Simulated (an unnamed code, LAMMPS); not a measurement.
# A ladder of settings on glassy 65SnO2-35SiO2 (mol %) (60 atoms), part 2 of 3

One fixed geometry of glassy 65SnO2-35SiO2 (mol %) (60 atoms) is solved on a ladder of settings. A setting counts as converged where the r.m.s. difference of forces stays under 1 % of the r.m.s. force.

unnamed code; Kohn-Sham DFT, PBE, PAW (set soft_2), plane waves.

The cell: 13 Sn, 7 Si and 40 O. The quench rate of 10 K/ps is orders of magnitude faster than experiment. The network of bonds at the start is that of the classical potential that made the cell. Only the Γ point is sampled in the main run, in a cell whose shortest periodic width is 9 Å.

So far. Step 4 (Support functions low): Forces differ from the reference by 2.1 meV/Å r.m.s., 0.28 % of their size, well within a tolerance of 1 %; the energy by -6.2 meV/atom and the pressure by -0.041 GPa.

**5. K-mesh 2×2×2**

Large cells are often run on few k-points; this run checks whether the reference had enough.

This step: Kohn-Sham DFT, PBE, PAW (set soft_2), plane waves (unnamed code).

File input.yaml:

```yaml
crystal:
  lattice:
    - [9.2476, 0.0, 0.0]
    - [0.0, 9.2476, 0.0]
    - [0.0, 0.0, 9.2476]
  atoms:
    [... the 60 atom lines of step 3 ...]
kpoints:
  mp_grid: { grid: [2, 2, 2] }
hamiltonian:
  xc: pbe
scf:
  occupations: { method: fixed }
output:
  forces: true
  stress: true
  populations: true
  dos:
    method: { smearing: { sigma: 0.08 } }
    de: 0.1
    projected: { site_lists: { O: [O], Si: [Si], Sn: [Sn] } }
  eigenvalues: true
```

Command:

```sh
dft run input.yaml --threads 4 --pin off --max-ram 8192MiB --backend cpu --events-out ev --progress --plain --runs-dir out
```

Numbers of over 12 decimals in the logs are rounded to 6 here.

Output:

```text
[...]
Crystal: 60 atoms, lattice volume = 790.837 Å³
Basis set: ecut = 420 eV, 15515 PW (Γ), exchange–correlation on 128×128×128 points (8 copies of the dense FFT grid, shifted against one another)
Bands: 285, of which v1, the nominal top of the filled ones, is band 225 counted from 1 (224 counted from 0)
Symmetry: 1 space group operations
[...]
k-points: 8
[...]
SCF iter   1: F=—  HF=-105469.815269 eV  |F-HF|=—  |Δ(HF+E_count)|=         —  Δρ=3.18e-3  dr2=9.10e-2  ethr=1.77e-3  ⟨swp⟩=4.0  Hψ=8371  notcnv=0  defer=461
[...]
SCF iter   9: F=—  HF=-105469.821749 eV  |F-HF|=—  |Δ(HF+E_count)|=   5.39e-7  Δρ=4.08e-6  dr2=1.28e-7  ethr=1.41e-10  ⟨swp⟩=2.0  Hψ=2924  notcnv=0  defer=423
SCF iter  10: F=-105469.821749 eV  HF=-105469.821749 eV  |F-HF|=1.53e-8  |Δ(HF+E_count)|=   5.87e-8  Δρ=1.52e-6  dr2=1.80e-8  ethr=2.22e-11  ⟨swp⟩=15.0  Hψ=12680  notcnv=0
SCF 1 converged in 10 iterations: F = -105469.821749 eV  dr2 = 1.80e-8
[...]
SCF converged after 10 iterations
Free energy (F): -105469.821749 eV
[...]
Internal energy: -105469.821749 eV  (E = F + TS)
E sigma→0 (E₀):  -105469.821749 eV
Fermi energy:    6.660152 eV
[...]
Σ components = -105469.821749   (vs F -105469.821749, Δ=0.00e0)
--- Forces (eV/Å), atoms counted from 1 ---
  atom   1  Sn     1.13421520     0.35866298    -0.54594566
  atom   2  Sn    -0.42523421    -0.51636292     0.14930615
  atom   3  Sn    -1.36516552    -0.01696972    -0.24682137
  atom   4  Sn    -0.37587796    -0.70134343    -0.28164364
[...]
atom  60  O      0.34694293     0.52371588    -0.13900608
  max |Σ_I F_I| component: 2.07e-5 eV/Å
--- Stress (GPa, compression-positive) ---
        8.070089      -1.187860       1.751342
       -1.187861       7.280364      -1.519435
        1.751341      -1.519435       5.057900
  P = ⅓ Tr σ = 6.8028 GPa (68.028 kbar)
--- Band table (eV; the first three rows and the last of 8) ---
[...]
--- Löwdin populations: 60 sites ---
  site symbol       q [e]
     0     Sn     12.2711
     1     Sn     12.2549
     2     Sn     12.2297
[...]
59      O      6.7755
  spilling = 0.007369 (of n_electrons = 450.000000)
```

It took 21 s on 4 threads of AMD EPYC 9R45, shared host; peak memory 4.8 GiB.

Forces differ from the reference by 22 meV/Å r.m.s., 2.8 % of their size, over a tolerance of 1 %; the energy by -7.3 meV/atom, the pressure by +0.12 GPa and the gap by -0.013 eV. This is the tighter run, so the reference isn't converged in this setting (nor is this run shown to be).

**6. Support functions medium**

The cell is solved in localised support functions. Besides, the program derives a nominal cutoff of 464 eV for this run, against the reference's 420.

This step: Kohn-Sham DFT, PBE, PAW (set soft_2), localised support functions (medium) (unnamed code).

input.yaml, the sections that differ from step 5:

```yaml
kpoints:
  mp_grid: { grid: [1, 1, 1] }
scf:
  occupations: { method: fixed }
  eigensolver: { kind: { support_functions: { accuracy: medium } } }
  max_iter: 150
output:
  forces: true
  stress: true
  populations: true
  dos:
    method: { smearing: { sigma: 0.15 } }
    de: 0.1
    projected: { site_lists: { O: [O], Si: [Si], Sn: [Sn] } }
  eigenvalues: true
# crystal, hamiltonian: as in step 5
```

Output:

```text
[...]
Warning: basis.ecutwfc = 464 eV, auto-derived: no grid that the accuracy of the support functions lays serves the files at the lower one that their records recommend; a deck with other species or settings can derive another value
[...]
Crystal: 60 atoms, lattice volume = 790.837 Å³
Basis set: ecut = 464 eV, 17845 PW (Γ), exchange–correlation on 144×144×144 points (8 copies of the dense FFT grid, shifted against one another)
Bands: 270, of which v1, the nominal top of the filled ones, is band 225 counted from 1 (224 counted from 0)
Symmetry: 1 space group operations
k-points: 1
[...]
SCF iter   1: F=—  HF=-105425.759680 eV  |F-HF|=—  |Δ(HF+E_count)|=         —  Δρ=1.12e-1  dr2=7.92e1  ethr=1.00e-1
[...]
SCF iter  13: F=—  HF=-105469.732992 eV  |F-HF|=—  |Δ(HF+E_count)|=   1.48e-3  Δρ=1.18e-5  dr2=1.39e-6  ethr=1.77e-9  κ⁻¹=3.2e-5(r=7)
SCF iter  14: F=-105469.734215 eV  HF=-105469.734215 eV  |F-HF|=5.42e-8  |Δ(HF+E_count)|=   1.22e-3  Δρ=7.85e-6  dr2=5.48e-7  ethr=3.09e-10
SCF 1 converged in 14 iterations: F = -105469.754546 eV  dr2 = 5.48e-7
[...]
SCF converged after 14 iterations
[...]
Free energy (F): -105469.754546 eV
[...]
Internal energy: -105469.754546 eV  (E = F + TS)
E sigma→0 (E₀):  -105469.754546 eV
Fermi energy:    6.648693 eV
[...]
Σ components = -105469.754546   (vs F -105469.754546, Δ=0.00e0)
--- Forces (eV/Å), atoms counted from 1 ---
  atom   1  Sn     1.12288235     0.35330412    -0.52186678
  atom   2  Sn    -0.39390542    -0.52108822     0.19071761
  atom   3  Sn    -1.33318725    -0.03427681    -0.22232476
  atom   4  Sn    -0.37466596    -0.73734826    -0.29050502
[...]
atom  60  O      0.36739294     0.53862911    -0.12404340
  max |Σ_I F_I| component: 2.23e-3 eV/Å
--- Stress (GPa, compression-positive) ---
        7.898162      -1.201337       1.751606
       -1.201338       7.144696      -1.495988
        1.751606      -1.495987       4.869349
  P = ⅓ Tr σ = 6.6374 GPa (66.374 kbar)
--- Band table (eV) ---
[...]
--- Löwdin populations: 60 sites ---
  site symbol       q [e]
     0     Sn     12.2673
     1     Sn     12.2522
     2     Sn     12.2265
[...]
59      O      6.7803
  spilling = 0.007409 (of n_electrons = 450.000000)
[...]
```

Wall time 54 s (4 threads); peak memory 2.3 GiB.

Keys that differ from the reference: support_functions.accuracy = "medium" and scf.max_iter = 150.

Forces differ from the reference by 2.1 meV/Å r.m.s., 0.27 % of their size, well within a tolerance of 1 %; the energy by -6.2 meV/atom and the pressure by -0.041 GPa.

**7. Cutoff 300 eV**

The basis is cut, and this run measures the price in accuracy. It goes from 420 to 300 eV.

This step: Kohn-Sham DFT, PBE, PAW (set soft_2), plane waves (unnamed code).

input.yaml, the sections that differ from step 6:

```yaml
scf:
  occupations: { method: fixed }
output:
  forces: true
  stress: true
  populations: intrinsic
  dos:
    method: { smearing: { sigma: 0.08 } }
    de: 0.1
    projected: { site_lists: { O: [O], Si: [Si], Sn: [Sn] } }
  eigenvalues: true
basis:
  ecutwfc: "300 eV"
# crystal, kpoints, hamiltonian: as in step 6
```

Output:

```text
Warning: basis.ecutwfc = 300 eV is below the records' recommended 420 eV, and the density's cutoff is lower with it unless basis.ecutrho_ratio is high enough to keep the records' density cutoff: compare with a run at a higher cutoff
[...]
Crystal: 60 atoms, lattice volume = 790.837 Å³
Basis set: ecut = 300 eV, 9315 PW (Γ), exchange–correlation on 108×108×108 points (8 copies of the dense FFT grid, shifted against one another)
Bands: 285, of which v1, the nominal top of the filled ones, is band 225 counted from 1 (224 counted from 0)
Symmetry: 1 space group operations
[...]
k-points: 1
[...]
SCF iter   1: F=—  HF=-105450.276988 eV  |F-HF|=—  |Δ(HF+E_count)|=         —  Δρ=1.84e-2  dr2=6.90e-1  ethr=1.77e-3  ⟨swp⟩=5.0  Hψ=966  notcnv=0  defer=57
[...]
SCF iter  10: F=-105450.333905 eV  HF=-105450.333905 eV  |F-HF|=2.72e-8  |Δ(HF+E_count)|=   1.59e-7  Δρ=2.17e-6  dr2=3.85e-8  ethr=2.22e-11  ⟨swp⟩=14.0  Hψ=1583  notcnv=0
SCF 1 converged in 10 iterations: F = -105450.333905 eV  dr2 = 3.85e-8
[...]
SCF converged after 10 iterations
Free energy (F): -105450.333905 eV
[...]
Internal energy: -105450.333905 eV  (E = F + TS)
E sigma→0 (E₀):  -105450.333905 eV
Fermi energy:    6.650721 eV
[...]
--- Forces (eV/Å), atoms counted from 1 ---
  atom   1  Sn     1.08922311     0.35733850    -0.42254720
  atom   2  Sn    -0.35760997    -0.47417262     0.25059925
  atom   3  Sn    -1.42245402     0.00337923    -0.12761600
  atom   4  Sn    -0.33520172    -0.77609130    -0.27917080
  atom   5  Sn     0.62632458    -0.07594541     0.09752966
  atom   6  Sn     0.53098418     0.26368714     0.08404063
  atom   7  Sn     1.76971377    -0.45264788    -0.69427123
  atom   8  Sn     0.24541943    -2.12611486     1.37151572
  atom   9  Sn    -0.37738572     1.00255378    -0.26018265
  atom  10  Sn     0.04268242     0.13345468    -0.02985626
  atom  11  Sn    -0.12320995    -1.01212737    -0.89547723
  atom  12  Sn     0.29612448     0.83066606     1.02895986
  atom  13  Sn    -0.59753948     0.99964742    -0.47561280
  atom  14  Si    -0.16911883     0.30352026     1.46567012
[...]
atom  59  O      0.59188590    -0.19166038     1.32729254
  atom  60  O      0.31754842     0.53585577    -0.12010195
  max |Σ_I F_I| component: 2.08e-4 eV/Å
--- Stress (GPa, compression-positive) ---
        8.292065      -1.154577       1.724438
       -1.154577       7.360688      -1.625098
        1.724436      -1.625098       5.421628
  P = ⅓ Tr σ = 7.0248 GPa (70.248 kbar)
--- Band table (eV) ---
[...]
--- intrinsic populations: 60 sites ---
  site symbol       q [e]
     0     Sn     12.2702
     1     Sn     12.2543
     2     Sn     12.2299
[...]
59      O      6.8455
  spilling = 0.000000 (of n_electrons = 450.000000)
```

It took 2.2 s on 4 threads; peak memory 0.8 GiB; 7.4 s of CPU time.

The program notes that the cutoff lies under the one recommended for these potentials.

Forces differ from the reference by 54 meV/Å r.m.s., 6.9 % of their size, far over a tolerance of 1 %; the energy by +318 meV/atom, the pressure by +0.35 GPa and the gap by -0.040 eV. The setting is coarser than the default on purpose.

**8. Own harder PAW set (930 eV)**

Another set of potentials is tried, to see how much of the result hangs on them. The valence count goes from 450 to 554 electrons, so the frozen core changes too. Besides, the cutoff goes from 420 to 930 eV.

This step: Kohn-Sham DFT, PBE, PAW (dft set), plane waves (unnamed code).

input.yaml, as its differences from that of step 7:

```diff
@@ -11,2 +11,3 @@
   xc: pbe
+  pseudopotentials: { kind: paw, source: dft }
 scf:
@@ -16,3 +17,3 @@
   stress: true
-  populations: intrinsic
+  populations: true
   dos:
@@ -22,3 +23 @@
   eigenvalues: true
-basis:
-  ecutwfc: "300 eV"
```

Output:

```text
[...]
Crystal: 60 atoms, lattice volume = 790.837 Å³
Basis set: ecut = 930 eV, 50733 PW (Γ), exchange–correlation on 216×216×216 points (8 copies of the dense FFT grid, shifted against one another)
Bands: 337, of which v1, the nominal top of the filled ones, is band 277 counted from 1 (276 counted from 0)
Symmetry: 1 space group operations
[...]
k-points: 1
[...]
SCF iter   1: F=—  HF=-153605.724871 eV  |F-HF|=—  |Δ(HF+E_count)|=         —  Δρ=9.81e-2  dr2=7.13e1  ethr=3.10e-3  ⟨swp⟩=5.0  Hψ=1326  notcnv=0  defer=58
[...]
SCF iter  12: F=—  HF=-153582.751965 eV  |F-HF|=—  |Δ(HF+E_count)|=   2.74e-6  Δρ=1.10e-5  dr2=8.32e-7  ethr=3.00e-10  ⟨swp⟩=2.0  Hψ=483  notcnv=0  defer=52
SCF iter  13: F=-153582.751966 eV  HF=-153582.751965 eV  |F-HF|=3.10e-8  |Δ(HF+E_count)|=   2.65e-7  Δρ=3.00e-6  dr2=6.39e-8  ethr=1.81e-11  ⟨swp⟩=15.0  Hψ=2143  notcnv=0
SCF 1 converged in 13 iterations: F = -153582.751966 eV  dr2 = 6.39e-8
[...]
SCF converged after 13 iterations
Free energy (F): -153582.751966 eV
[...]
Internal energy: -153582.751966 eV  (E = F + TS)
E sigma→0 (E₀):  -153582.751966 eV
Fermi energy:    7.591269 eV
[...]
Σ components = -153582.751966   (vs F -153582.751966, Δ=0.00e0)
--- Forces (eV/Å), atoms counted from 1 ---
  atom   1  Sn     1.12188127     0.35385268    -0.52279361
  atom   2  Sn    -0.39251179    -0.52353696     0.18917276
  atom   3  Sn    -1.33362539    -0.03065269    -0.22329166
  atom   4  Sn    -0.37235147    -0.73523836    -0.28994245
[...]
atom  60  O      0.36660521     0.53944317    -0.12501896
  max |Σ_I F_I| component: 3.79e-5 eV/Å
--- Stress (GPa, compression-positive) ---
        7.864168      -1.204647       1.750784
       -1.204647       7.106658      -1.497788
        1.750784      -1.497788       4.831715
  P = ⅓ Tr σ = 6.6008 GPa (66.008 kbar)
--- Band table (eV) ---
[...]
--- Löwdin populations: 60 sites ---
  site symbol       q [e]
     0     Sn     20.3133
     1     Sn     20.2974
     2     Sn     20.2744
[...]
59      O      6.7597
  spilling = 0.005609 (of n_electrons = 554.000000)
```

It took 13 s on 4 threads; peak memory 3.1 GiB.

Keys that differ from the reference: hamiltonian.pseudopotentials.kind = "paw" and hamiltonian.pseudopotentials.source = "dft".

Forces differ from the reference by 3.7 meV/Å r.m.s., 0.48 % of their size; the pressure by -0.077 GPa.

**9. Cutoff 500 eV**

A higher cutoff tests whether the basis of the reference is converged. It goes from 420 to 500 eV.

This step: Kohn-Sham DFT, PBE, PAW (set soft_2), plane waves (unnamed code).

input.yaml, as its differences from that of step 8:

```diff
@@ -11,3 +11,2 @@
   xc: pbe
-  pseudopotentials: { kind: paw, source: dft }
 scf:
@@ -23 +22,3 @@
   eigenvalues: true
+basis:
+  ecutwfc: "500 eV"
```

Output:

```text
[...]
Crystal: 60 atoms, lattice volume = 790.837 Å³
Basis set: ecut = 500 eV, 20005 PW (Γ), exchange–correlation on 144×144×144 points (8 copies of the dense FFT grid, shifted against one another)
Bands: 285, of which v1, the nominal top of the filled ones, is band 225 counted from 1 (224 counted from 0)
Symmetry: 1 space group operations
[...]
k-points: 1
[...]
SCF iter   1: F=—  HF=-105469.651444 eV  |F-HF|=—  |Δ(HF+E_count)|=         —  Δρ=3.73e-3  dr2=1.06e-1  ethr=1.77e-3  ⟨swp⟩=4.0  Hψ=1058  notcnv=0  defer=58
[...]
SCF iter   9: F=—  HF=-105469.651715 eV  |F-HF|=—  |Δ(HF+E_count)|=   4.98e-7  Δρ=4.21e-6  dr2=1.34e-7  ethr=1.61e-10  ⟨swp⟩=2.0  Hψ=368  notcnv=0  defer=52
SCF iter  10: F=-105469.651715 eV  HF=-105469.651715 eV  |F-HF|=1.87e-8  |Δ(HF+E_count)|=   4.64e-8  Δρ=1.48e-6  dr2=1.73e-8  ethr=2.22e-11  ⟨swp⟩=14.0  Hψ=1616  notcnv=0
SCF 1 converged in 10 iterations: F = -105469.651715 eV  dr2 = 1.73e-8
[...]
SCF converged after 10 iterations
Free energy (F): -105469.651715 eV
[...]
Internal energy: -105469.651715 eV  (E = F + TS)
E sigma→0 (E₀):  -105469.651715 eV
Fermi energy:    6.648948 eV
[...]
Σ components = -105469.651715   (vs F -105469.651715, Δ=0.00e0)
--- Forces (eV/Å), atoms counted from 1 ---
  atom   1  Sn     1.12297185     0.35351885    -0.52069585
  atom   2  Sn    -0.39387648    -0.52081067     0.19107480
  atom   3  Sn    -1.33372619    -0.03339756    -0.22159430
  atom   4  Sn    -0.37353601    -0.73740397    -0.28987867
[...]
atom  60  O      0.36795355     0.53791378    -0.12511233
  max |Σ_I F_I| component: 1.76e-5 eV/Å
--- Stress (GPa, compression-positive) ---
        7.915884      -1.200101       1.751717
       -1.200102       7.162509      -1.496863
        1.751716      -1.496863       4.887954
  P = ⅓ Tr σ = 6.6554 GPa (66.554 kbar)
--- Band table (eV) ---
[...]
--- Löwdin populations: 60 sites ---
  site symbol       q [e]
     0     Sn     12.2675
     1     Sn     12.2524
     2     Sn     12.2269
[...]
59      O      6.7799
  spilling = 0.007425 (of n_electrons = 450.000000)
```

Run time: 4 s. Hardware: 4 threads; peak memory 1.3 GiB; 14 s of CPU time.

Forces differ from the reference by 1.7 meV/Å r.m.s., 0.22 % of their size, well within a tolerance of 1 %; the energy by -4.5 meV/atom and the pressure by -0.023 GPa.

**10. Another setting: accuracy = "medium"**

Changed here: accuracy = "medium".

input.yaml, as its differences from that of step 9:

```diff
@@ -18,3 +18,3 @@
   dos:
-    method: { smearing: { sigma: 0.08 } }
+    method: { smearing: { sigma: 0.15 } }
     de: 0.1
@@ -22,3 +22,2 @@
   eigenvalues: true
-basis:
-  ecutwfc: "500 eV"
+accuracy: medium
```

Output:

```text
[...]
Crystal: 60 atoms, lattice volume = 790.837 Å³
Basis set: ecut = 420 eV, 15515 PW (Γ), exchange–correlation on 128×128×128 points (8 copies of the dense FFT grid, shifted against one another)
Bands: 285, of which v1, the nominal top of the filled ones, is band 225 counted from 1 (224 counted from 0)
Symmetry: 1 space group operations
[...]
k-points: 1
[...]
SCF iter   1: F=—  HF=-105469.383096 eV  |F-HF|=—  |Δ(HF+E_count)|=         —  Δρ=3.61e-3  dr2=1.04e-1  ethr=1.77e-3  ⟨swp⟩=4.0  Hψ=1053  notcnv=0  defer=58
[...]
SCF iter   9: F=—  HF=-105469.383953 eV  |F-HF|=—  |Δ(HF+E_count)|=   5.51e-7  Δρ=4.22e-6  dr2=1.36e-7  ethr=1.55e-10  ⟨swp⟩=2.0  Hψ=368  notcnv=0  defer=52
SCF iter  10: F=-105469.383953 eV  HF=-105469.383953 eV  |F-HF|=1.73e-8  |Δ(HF+E_count)|=   4.97e-8  Δρ=1.53e-6  dr2=1.83e-8  ethr=2.22e-11  ⟨swp⟩=14.0  Hψ=1608  notcnv=0
SCF 1 converged in 10 iterations: F = -105469.383953 eV  dr2 = 1.83e-8
[...]
SCF converged after 10 iterations
Free energy (F): -105469.383953 eV
[...]
Internal energy: -105469.383953 eV  (E = F + TS)
E sigma→0 (E₀):  -105469.383953 eV
Fermi energy:    6.649307 eV
[...]
Σ components = -105469.383953   (vs F -105469.383953, Δ=0.00e0)
--- Forces (eV/Å), atoms counted from 1 ---
  atom   1  Sn     1.12288379     0.35499720    -0.52010718
  atom   2  Sn    -0.39408766    -0.52140586     0.18967262
  atom   3  Sn    -1.33055395    -0.03229011    -0.22058695
  atom   4  Sn    -0.37203793    -0.73693367    -0.28952915
[...]
atom  60  O      0.36961083     0.53721030    -0.12537109
  max |Σ_I F_I| component: 2.07e-5 eV/Å
--- Stress (GPa, compression-positive) ---
        7.938641      -1.200629       1.751815
       -1.200629       7.183041      -1.497374
        1.751814      -1.497374       4.913300
  P = ⅓ Tr σ = 6.6783 GPa (66.783 kbar)
--- Band table (eV) ---
[...]
--- Löwdin populations: 60 sites ---
  site symbol       q [e]
     0     Sn     12.2670
     1     Sn     12.2518
     2     Sn     12.2262
[...]
59      O      6.7807
  spilling = 0.007384 (of n_electrons = 450.000000)
```

The job ended after 3.1 s (4 threads; peak memory 1 GiB).

Forces differ from the reference by 0 meV/Å r.m.s., 0 % of their size. The change had no effect here: energy, forces and cycles are those of the reference.

**11. The ladder side by side**

Differences are against the plane-wave reference (Kohn-Sham DFT, PBE, PAW (set soft_2), plane waves), whose r.m.s. force component is 0.775 eV/Å. Energies are set beside the reference only for runs with its functional, potentials and electron count. The program adds a Pulay correction for the finite basis to its stress, so pressure follows the cutoff otherwise than in a code without one. Times are for 4 threads of AMD EPYC 9R45, shared host. The reference's time includes grids, which some other runs skip.

```tsv
run	Δ force, r.m.s. (meV/Å)	share of r.m.s. force (%)	Δ energy (meV/atom)	Δ pressure (GPa)	Δ gap (eV)	cycles	time	host memory (GiB)
reference	-	-	-	-	-	10	3.6 s	1.1
support functions low	2.14	0.276	-6.18	-0.0413	0.0011	12	49 s	2.3
k-mesh 2×2×2	22.0	2.84	-7.30	0.124	-0.0134	10	21 s	4.8
support functions medium	2.10	0.271	-6.18	-0.0409	0.0011	14	54 s	2.3
cutoff 300 eV	53.8	6.94	318	0.346	-0.0401	10	2.2 s	0.80
own harder PAW set (930 eV)	3.73	0.481	-	-0.0775	0.0018	13	13 s	3.1
cutoff 500 eV	1.70	0.220	-4.46	-0.0229	0.0014	10	4 s	1.3
accuracy = "medium"	0	0	0	0	0	10	3.1 s	1.0
```

(Continued in part 3 of 3.)

[Logs are printed without paths, hosts, clocks, repeated set-up lines and the standing remarks that a program may print on its own settings, such as how far it seeks lower states.]

[Hosts, paths, dates, database ids (printed as entryN), source tags and the programs' standing remarks are cut or masked in the printed files.]
